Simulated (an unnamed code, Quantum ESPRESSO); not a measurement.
# Nb(110), 4 layers, one monolayer of N on longbridge sites against a metal electrode, part 5 of 6

How does the Fermi level of Nb(110), 4 layers, one monolayer of N on longbridge sites move as charge is added against a counter-electrode?

Quantum ESPRESSO 7.5; plane-wave DFT, PBE, GBRV ultrasoft pseudopotentials; geometry by the unnamed code with PAW datasets.

So far. Step 8 (Self-consistent run: charge 0.0462 e): The electrode's potential over the Fermi level goes from 8.710 to 11.208 eV, the far face's from 4.639 to 4.638 eV. Step 8 (Self-consistent run: charge 0.0462 e): Gauss's law asks for a slope of 180.95 q/A = 1.086 eV/Å in the gap; the run gives 1.086.

## Step 10: Self-consistent run: constant Fermi level -3.0 eV (continued)

Electrostatic potential energy of an electron; zero at the Fermi level. Table of potential energy, planar mean by z:

z (Å), potential energy, planar mean (eV) and a bar from the least value:
```
    -12.5        4.6 #############################
    -12.0        4.6 #############################
    -11.5        4.6 #############################
    -11.0        4.6 #############################
    -10.5        4.6 #############################
    -10.0        4.6 #############################
     -9.5        4.6 #############################
     -9.0        4.6 #############################
     -8.5        4.6 #############################
     -8.0        4.6 #############################
     -7.5        4.6 #############################
     -7.0        4.6 #############################
     -6.5        4.6 #############################
     -6.0        4.6 #############################
     -5.5        4.6 #############################
     -5.0        4.6 #############################
     -4.5        4.6 #############################
     -4.0        4.6 #############################
     -3.5        4.4 #############################
     -3.0        4.1 #############################
     -2.5        2.9 ############################
     -2.0       -0.4 #########################
     -1.5      -11.5 ################
     -1.0      -30.3 
     -0.5      -19.5 #########
      0.0       -2.8 #######################
      0.5       -2.7 #######################
      1.0      -18.5 ##########
      1.5      -30.6 
      2.0      -12.1 ###############
      2.5       -1.5 ########################
      3.0       -6.2 ####################
      3.5      -26.3 ####
      4.0      -25.7 ####
      4.5       -5.6 #####################
      5.0       -0.3 #########################
      5.5       -6.3 ####################
      6.0      -26.7 ###
      6.5      -28.0 ##
      7.0      -14.8 #############
      7.5       -6.0 ####################
      8.0        3.7 #############################
      8.5        5.4 ##############################
      9.0        5.4 ##############################
      9.5        5.1 ##############################
     10.0        4.8 #############################
     10.5        4.4 #############################
     11.0        4.1 #############################
     11.5        3.7 #############################
     12.0        3.4 ############################
```

Gauss's law asks for a slope of 180.95 q/A = -0.714 eV/Å in the gap; the run gives -0.714.

## Step 11: Ground state: constant Fermi level -5.5 eV

File mu1.in:

```
&control
  prefix = 'mu1'
  outdir = './out'
  pseudo_dir = './pseudo'
  calculation = 'scf'
  tprnfor = .true.
/
&system
  ibrav = 0
  nat = 5
  ntyp = 2
  ecutwfc = 40
  ecutrho = 200
  occupations = 'smearing'
  smearing = 'mv'
  degauss = 0.02
  assume_isolated = 'esm'
  esm_bc = 'bc3'
  lgcscf = .true.
  gcscf_mu = -5.5
  gcscf_conv_thr = 0.001
/
&electrons
  conv_thr = 1e-09
  mixing_beta = 0.2
  electron_maxstep = 160
  mixing_mode = 'TF'
  diagonalization = 'rmm-davidson'
  diago_rmm_conv = .false.
  diago_full_acc = .true.
/
ATOMIC_SPECIES
  Nb  92.9064  nb_pbe_v1.uspp.F.UPF
  N   14.0070  n_pbe_v1.2.uspp.F.UPF
CELL_PARAMETERS angstrom
  2.33345237790000 -1.65000000000000 0.00000000000000
  2.33345237790000 1.65000000000000 0.00000000000000
  0.00000000000000 0.00000000000000 25.00035713370000
ATOMIC_POSITIONS crystal
  Nb  0.000000000000 0.000000000000 -0.036299549371
  Nb  0.500000000000 0.500000000000 0.057037212429
  Nb  0.000000000000 0.000000000000 0.149662488472
  Nb  0.500000000000 0.500000000000 0.250285912068
  N   0.000000000000 0.000000000000 0.289359934315
K_POINTS automatic
  10 10 1 0 0 0
```

The run is started by

```console
$ OMP_NUM_THREADS=1 mpirun -n 2 pw.x -nk 2 -in mu1.in > mu1.out
```

The log of the run:

```text
[banner, memory and clock lines left out]
Program PWSCF v.7.5 starts
[...]
Message from routine iosys:
[...]
Message from routine setup:
[...]
number of electrons       =        57.00
     number of Kohn-Sham states=           35
     kinetic-energy cutoff     =      40.0000  Ry
     charge density cutoff     =     200.0000  Ry
[...]
number of k points=    31  Marzari-Vanderbilt smearing, width (Ry)=  0.0200
[...]
Dense  grid:    61977 G-vectors     FFT dimensions: (  25,  25, 216)
[...]
negative rho (up, down):  3.420E-03 0.000E+00
     Starting wfcs are   56 randomized atomic wfcs
[...]
negative rho (up, down):  3.278E-03 0.000E+00
[...]
estimated scf accuracy    <       0.68928324 Ry
[...]
the Fermi energy          =      -6.87870253 eV
[...]
negative rho (up, down):  3.191E-03 0.000E+00
[...]
estimated scf accuracy    <       0.29963070 Ry
[...]
the Fermi energy          =      -7.08689410 eV
[...]
negative rho (up, down):  3.092E-03 0.000E+00
[...]
estimated scf accuracy    <       0.38291971 Ry
[...]
the Fermi energy          =      -4.46273451 eV
[...]
negative rho (up, down):  3.019E-03 0.000E+00
[...]
estimated scf accuracy    <       0.06386621 Ry
[...]
the Fermi energy          =      -6.10489287 eV
[...]
negative rho (up, down):  2.757E-03 0.000E+00
[...]
estimated scf accuracy    <       0.02886262 Ry
[...]
the Fermi energy          =      -5.40490903 eV
[...]
negative rho (up, down):  2.747E-03 0.000E+00
[...]
estimated scf accuracy    <       0.01438509 Ry
[...]
the Fermi energy          =      -5.72677600 eV
[...]
negative rho (up, down):  2.658E-03 0.000E+00
[...]
estimated scf accuracy    <       0.00162943 Ry
[...]
the Fermi energy          =      -5.46863631 eV
[...]
negative rho (up, down):  2.531E-03 0.000E+00
[...]
estimated scf accuracy    <       0.00038781 Ry
[...]
the Fermi energy          =      -5.48909641 eV
[...]
negative rho (up, down):  2.482E-03 0.000E+00
[...]
estimated scf accuracy    <       0.00015235 Ry
[...]
the Fermi energy          =      -5.46431674 eV
[...]
negative rho (up, down):  2.423E-03 0.000E+00
[...]
estimated scf accuracy    <       0.00005286 Ry
[...]
the Fermi energy          =      -5.47400942 eV
[...]
negative rho (up, down):  2.362E-03 0.000E+00
[...]
estimated scf accuracy    <       0.00005633 Ry
[...]
the Fermi energy          =      -5.47477659 eV
[...]
negative rho (up, down):  2.247E-03 0.000E+00
[...]
estimated scf accuracy    <       0.00007278 Ry
[...]
the Fermi energy          =      -5.47508711 eV
[...]
negative rho (up, down):  2.215E-03 0.000E+00
[...]
estimated scf accuracy    <       0.00002118 Ry
[...]
the Fermi energy          =      -5.48070141 eV
[...]
negative rho (up, down):  2.176E-03 0.000E+00
[...]
estimated scf accuracy    <       0.00000632 Ry
[...]
the Fermi energy          =      -5.48243884 eV
[...]
negative rho (up, down):  2.176E-03 0.000E+00
[...]
estimated scf accuracy    <       0.00000517 Ry
[...]
the Fermi energy          =      -5.48536271 eV
[...]
negative rho (up, down):  2.201E-03 0.000E+00
[...]
estimated scf accuracy    <       0.00000211 Ry
[...]
the Fermi energy          =      -5.48655712 eV
[...]
negative rho (up, down):  2.257E-03 0.000E+00
[...]
estimated scf accuracy    <       0.00000146 Ry
[...]
the Fermi energy          =      -5.48902971 eV
[...]
negative rho (up, down):  2.365E-03 0.000E+00
[...]
estimated scf accuracy    <       0.00000125 Ry
[...]
the Fermi energy          =      -5.48948212 eV
[...]
negative rho (up, down):  2.527E-03 0.000E+00
[...]
estimated scf accuracy    <       0.00000171 Ry
[...]
the Fermi energy          =      -5.49299219 eV
[...]
negative rho (up, down):  2.714E-03 0.000E+00
[...]
estimated scf accuracy    <       0.00000040 Ry
[...]
the Fermi energy          =      -5.49329700 eV
[...]
negative rho (up, down):  2.860E-03 0.000E+00
[...]
estimated scf accuracy    <       0.00000032 Ry
[...]
the Fermi energy          =      -5.49545161 eV
[...]
negative rho (up, down):  2.954E-03 0.000E+00
[...]
estimated scf accuracy    <       0.00000017 Ry
[...]
the Fermi energy          =      -5.49633304 eV
[...]
negative rho (up, down):  3.130E-03 0.000E+00
[...]
estimated scf accuracy    <       0.00000015 Ry
[...]
the Fermi energy          =      -5.49730561 eV
[...]
negative rho (up, down):  3.229E-03 0.000E+00
[...]
estimated scf accuracy    <       0.00000014 Ry
[...]
the Fermi energy          =      -5.49781033 eV
[...]
negative rho (up, down):  3.547E-03 0.000E+00
[...]
estimated scf accuracy    <       0.00000011 Ry
[...]
the Fermi energy          =      -5.49852004 eV
[...]
negative rho (up, down):  3.570E-03 0.000E+00
[...]
estimated scf accuracy    <       0.00000013 Ry
[...]
the Fermi energy          =      -5.49993324 eV
[...]
negative rho (up, down):  3.586E-03 0.000E+00
[...]
estimated scf accuracy    <       0.00000005 Ry
[...]
the Fermi energy          =      -5.49981079 eV
[...]
negative rho (up, down):  3.652E-03 0.000E+00
[...]
estimated scf accuracy    <       0.00000003 Ry
[...]
the Fermi energy          =      -5.49982172 eV
[...]
negative rho (up, down):  3.794E-03 0.000E+00
[...]
estimated scf accuracy    <       0.00000003 Ry
[...]
the Fermi energy          =      -5.49990128 eV
[...]
negative rho (up, down):  3.832E-03 0.000E+00
[...]
estimated scf accuracy    <       0.00000001 Ry
[...]
the Fermi energy          =      -5.50017297 eV
[...]
negative rho (up, down):  3.857E-03 0.000E+00
[...]
estimated scf accuracy    <          8.0E-09 Ry
[...]
the Fermi energy          =      -5.50026246 eV
[...]
negative rho (up, down):  3.874E-03 0.000E+00
[...]
estimated scf accuracy    <       0.00000001 Ry
[...]
the Fermi energy          =      -5.50031757 eV
[...]
negative rho (up, down):  3.851E-03 0.000E+00
[...]
estimated scf accuracy    <          4.1E-09 Ry
[...]
the Fermi energy          =      -5.50009991 eV
[...]
negative rho (up, down):  3.862E-03 0.000E+00
[...]
estimated scf accuracy    <          2.0E-09 Ry
[...]
the Fermi energy          =      -5.49995712 eV
[...]
negative rho (up, down):  3.867E-03 0.000E+00
[...]
estimated scf accuracy    <          1.5E-09 Ry
[...]
the Fermi energy          =      -5.49997235 eV
[...]
negative rho (up, down):  3.868E-03 0.000E+00
[...]
the Fermi energy is    -5.4999 ev
!    total energy              =    -491.80240325 Ry
     estimated scf accuracy    <          6.4E-10 Ry
!    total charge of GC-SCF    =      -0.00682453 e
     smearing contrib. (-TS)   =       0.00059479 Ry
     internal energy E=F+TS    =    -491.80299804 Ry
[...]
one-electron contribution =  -43834.30098573 Ry
     hartree contribution      =   21900.33894229 Ry
     xc contribution           =     -78.98074625 Ry
     ewald contribution        =   21521.13703288 Ry
[...]
convergence has been achieved in  36 iterations
     negative rho (up, down):  3.868E-03 0.000E+00
[...]
Total force =     0.013386     Total SCF correction =     0.000226
[...]
```

Numbers from this step:

* Fermi energy: -5.500 eV
* charge found by GC-SCF: -0.006825 e
* vacuum line at the lower end of the cell, over the Fermi level: 4.639 eV
* slope of the potential above: -0.1604 eV/Å
* vacuum line at the upper end of the cell, over the Fermi level: 5.500 eV

Gauss's law asks for a slope of 180.95 q/A = -0.160 eV/Å in the gap; the run gives -0.160.

## Step 12: Self-consistent run: between two electrodes with a field of -0.004 Ry/bohr

bc2 puts electrodes at both ends of the cell; esm_efield times the cell length sets the bias between them, and the slab stays neutral.

File bc2.in:

```
&control
  prefix = 'bc2'
  outdir = './out'
  pseudo_dir = './pseudo'
  calculation = 'scf'
  tprnfor = .true.
/
&system
  ibrav = 0
  nat = 5
  ntyp = 2
  ecutwfc = 40
  ecutrho = 200
  occupations = 'smearing'
  smearing = 'mv'
  degauss = 0.02
  assume_isolated = 'esm'
  esm_bc = 'bc2'
  esm_efield = -0.004
/
&electrons
  conv_thr = 1e-07
  mixing_beta = 0.4
  electron_maxstep = 120
  mixing_mode = 'local-TF'
/
ATOMIC_SPECIES
  Nb  92.9064  nb_pbe_v1.uspp.F.UPF
  N   14.0070  n_pbe_v1.2.uspp.F.UPF
CELL_PARAMETERS angstrom
  2.33345237790000 -1.65000000000000 0.00000000000000
  2.33345237790000 1.65000000000000 0.00000000000000
  0.00000000000000 0.00000000000000 25.00035713370000
ATOMIC_POSITIONS crystal
  Nb  0.000000000000 0.000000000000 -0.162829741843
  Nb  0.500000000000 0.500000000000 -0.069492980043
  Nb  0.000000000000 0.000000000000 0.023132296000
  Nb  0.500000000000 0.500000000000 0.123755719596
  N   0.000000000000 0.000000000000 0.162829741843
K_POINTS automatic
  10 10 1 0 0 0
```

The run is started by

```console
$ OMP_NUM_THREADS=1 mpirun -n 2 pw.x -nk 2 -in bc2.in > bc2.out
```

The log of the run:

```text
[banner, memory and clock lines left out]
Program PWSCF v.7.5 starts
[citation notice left out]

[...]
Message from routine setup:
[...]
bravais-lattice index     =            0
     lattice parameter (alat)  =       5.4006  a.u.
     unit-cell volume          =    1299.1392 (a.u.)^3
     number of atoms/cell      =            5
     number of atomic types    =            2
     number of electrons       =        57.00
     number of Kohn-Sham states=           35
     kinetic-energy cutoff     =      40.0000  Ry
     charge density cutoff     =     200.0000  Ry
     scf convergence threshold =      1.0E-07
     mixing beta               =       0.4000
     number of iterations used =            8  local-TF  mixing
     Exchange-correlation= SLA  PW   PBE  PBE
                           (   1   4   3   4   0   0   0)

     Effective Screening Medium Method
     Boundary Conditions: Metal-Slab-Metal
     total charge in unit cell        =   0.0000
     field strength                   =  -0.0040 Ry/a.u.
     grid points for fit at edges     =        4

[...]
PseudoPot. # 1 for Nb read from file:
     ./pseudo/nb_pbe_v1.uspp.F.UPF
     Pseudo is Ultrasoft + core correction, Zval = 13.0
     Generated by new atomic code, or converted to UPF format
     Using radial grid of  887 points,  6 beta functions with:
                l(1) =   0
                l(2) =   0
                l(3) =   1
                l(4) =   1
                l(5) =   2
                l(6) =   2
     Q(r) pseudized with  6 coefficients,  rinner =    1.000   1.000   1.000
                                                       1.000   1.000

     PseudoPot. # 2 for N  read from file:
     ./pseudo/n_pbe_v1.2.uspp.F.UPF
     Pseudo is Ultrasoft + core correction, Zval =  5.0
     Generated by new atomic code, or converted to UPF format
     Using radial grid of  729 points,  4 beta functions with:
                l(1) =   0
                l(2) =   0
                l(3) =   1
                l(4) =   1
     Q(r) pseudized with  8 coefficients,  rinner =    0.900   0.900   0.900

     atomic species   valence    mass     pseudopotential
     Nb               13.00    92.90640     Nb( 1.00)
     N                 5.00    14.00700     N ( 1.00)

      4 Sym. Ops. (no inversion) found

[...]
number of k points=    31  Marzari-Vanderbilt smearing, width (Ry)=  0.0200
[...]
Dense  grid:    61977 G-vectors     FFT dimensions: (  25,  25, 216)

     Smooth grid:    44403 G-vectors     FFT dimensions: (  24,  24, 192)

     Initial potential from superposition of free atoms

     starting charge      56.9891, renormalised to      57.0000

     negative rho (up, down):  3.419E-03 0.000E+00
     Starting wfcs are   56 randomized atomic wfcs

     Self-consistent Calculation

     iteration #  1     ecut=    40.00 Ry     beta= 0.40
     Davidson diagonalization with overlap
     ethr =  1.00E-02,  avg # of iterations =  1.3

     negative rho (up, down):  2.274E-03 0.000E+00

     total energy              =    -491.66049332 Ry
     estimated scf accuracy    <       2.27991070 Ry

     iteration #  2     ecut=    40.00 Ry     beta= 0.40
[...]
negative rho (up, down):  1.532E-03 0.000E+00

[...]
total energy              =    -491.55339144 Ry
     estimated scf accuracy    <       0.71291712 Ry

     iteration #  3     ecut=    40.00 Ry     beta= 0.40
[...]
negative rho (up, down):  1.345E-03 0.000E+00

[...]
total energy              =    -491.77721542 Ry
     estimated scf accuracy    <       0.45152741 Ry

     iteration #  4     ecut=    40.00 Ry     beta= 0.40
[...]
negative rho (up, down):  1.040E-03 0.000E+00

[...]
total energy              =    -491.77925451 Ry
     estimated scf accuracy    <       0.17458530 Ry

     iteration #  5     ecut=    40.00 Ry     beta= 0.40
[...]
negative rho (up, down):  3.716E-04 0.000E+00

[...]
total energy              =    -491.75472108 Ry
     estimated scf accuracy    <       0.11262547 Ry

     iteration #  6     ecut=    40.00 Ry     beta= 0.40
[...]
negative rho (up, down):  3.136E-04 0.000E+00

[...]
total energy              =    -491.77060646 Ry
     estimated scf accuracy    <       0.09990789 Ry

[...]
iteration # 24     ecut=    40.00 Ry     beta= 0.40
[...]
negative rho (up, down):  3.851E-03 0.000E+00

[...]
total energy              =    -491.80193276 Ry
     estimated scf accuracy    <       0.00000088 Ry

     iteration # 25     ecut=    40.00 Ry     beta= 0.40
[...]
negative rho (up, down):  3.833E-03 0.000E+00

[...]
total energy              =    -491.80189868 Ry
     estimated scf accuracy    <       0.00000049 Ry

     iteration # 26     ecut=    40.00 Ry     beta= 0.40
[...]
negative rho (up, down):  3.839E-03 0.000E+00

[...]
total energy              =    -491.80189940 Ry
     estimated scf accuracy    <       0.00000016 Ry

     iteration # 27     ecut=    40.00 Ry     beta= 0.40
[...]
negative rho (up, down):  3.866E-03 0.000E+00

[...]
End of self-consistent calculation

          k = 0.0000 0.0000 0.0000 (  5621 PWs)   bands (ev):

   -61.9260 -61.3956 -61.2587 -61.0810 -38.1604 -37.8232 -37.7316 -37.4209
   -37.4121 -37.0436 -36.8920 -36.8377 -36.7558 -36.6501 -36.6328 -36.5522
   -21.3657 -12.2777 -11.8370 -11.0668 -10.4897 -10.3318  -8.7448  -8.2652
    -8.0994  -7.6197  -7.5911  -7.1418  -6.8386  -6.7723  -6.5264  -5.9231
    -5.5000  -4.1295  -4.0047

          k = 0.0612 0.0866 0.0000 (  5604 PWs)   bands (ev):

   -61.9128 -61.3825 -61.2455 -61.0725 -38.1378 -37.8369 -37.7801 -37.4621
   -37.4259 -37.0919 -36.9809 -36.8042 -36.8008 -36.7161 -36.6700 -36.5909
   -21.2242 -12.0581 -11.6560 -10.8599 -10.3077 -10.1781  -9.3829  -8.2681
    -8.0158  -7.6712  -7.2984  -7.2059  -6.8507  -6.5488  -6.2427  -5.9986
    -5.7637  -4.3440  -4.3070

[...]
the Fermi energy is    -6.7751 ev

!    total energy              =    -491.80187358 Ry
     estimated scf accuracy    <       0.00000006 Ry
     smearing contrib. (-TS)   =       0.00057717 Ry
     internal energy E=F+TS    =    -491.80245074 Ry

     The total energy is F=E-TS. E is the sum of the following terms:
     one-electron contribution =  -25784.83654549 Ry
     hartree contribution      =   12872.94213285 Ry
     xc contribution           =     -78.97483149 Ry
     ewald contribution        =   12499.06679339 Ry

     convergence has been achieved in  27 iterations

     negative rho (up, down):  3.866E-03 0.000E+00

     Forces acting on atoms (cartesian axes, Ry/au):

     atom    1 type  1   force =     0.00000000    0.00000000    0.00978606
     atom    2 type  1   force =     0.00000000    0.00000000   -0.00893559
     atom    3 type  1   force =     0.00000000    0.00000000   -0.00045546
     atom    4 type  1   force =     0.00000000    0.00000000    0.00207898
     atom    5 type  2   force =     0.00000000    0.00000000   -0.00229721

     Total force =     0.013617     Total SCF correction =     0.001324

[...]
```

Numbers from this step:

```
Fermi energy                                                   : -6.775 eV
slope of the potential below                                   : 0.06982 eV/Å
vacuum line at the lower end of the cell, over the Fermi level : 4.205 eV
slope of the potential above                                   : 0.07040 eV/Å
vacuum line at the upper end of the cell, over the Fermi level : 6.775 eV
```

The potential energy, planar mean oscillates, so the rows of the table below give means over windows of 1 Å about each position, cut where the curve ends. Its maxima inside the range that stand out by 2 % of the span (Å: eV): -2.9: -1.14, -0.6: -1.26, 1.9: -0.285. Its minima: -4.0: -31.2, -1.7: -31.1, 0.6: -31.1, 3.1: -32.2.

Electrostatic potential energy of an electron; zero at the Fermi level. Potential energy, planar mean against z; means over each step:

z (Å), potential energy, planar mean (eV) and a bar from the least value:
```
      -12        4.2 ############################
      -11        4.3 ############################
      -10        4.4 ############################
       -9        4.4 ############################
       -8        4.5 ############################
       -7        4.5 ############################
       -6        3.6 ###########################
       -5       -4.5 ####################
       -4      -24.8 #
       -3       -3.9 ####################
       -2      -22.0 ###
       -1       -9.3 ###############
        0      -13.7 ###########
        1      -18.1 #######
        2       -3.0 #####################
        3      -25.7 
        4      -12.4 ############
        5        4.1 ############################
        6        6.2 ##############################
        7        6.4 ##############################
        8        6.5 ##############################
        9        6.5 ##############################
       10        6.6 ##############################
       11        6.7 ##############################
       12        6.7 ##############################
```

The set field of -0.103 V/Å over 25.0 Å is a bias of 2.57 V; the two ends of the cell differ by 2.57 eV. The slope in the vacuum is 0.070 eV/Å in size, less than the set field, because the sheet's own dipole step takes up part of the bias.

[end of part 5 of 6]

[Logs are printed without paths, hosts, clocks, repeated set-up lines and the standing remarks that a program may print on its own settings, such as how far it seeks lower states.]

[Hosts, paths, dates, database ids (printed as entryN), source tags and the programs' standing remarks are cut or masked in the printed files.]

[Maps of the electrostatic potential energy from the unnamed code leave out the sawtooth potential of an applied field or a dipole correction, so their vacuum need not be flat; planar profiles and work functions include it.]
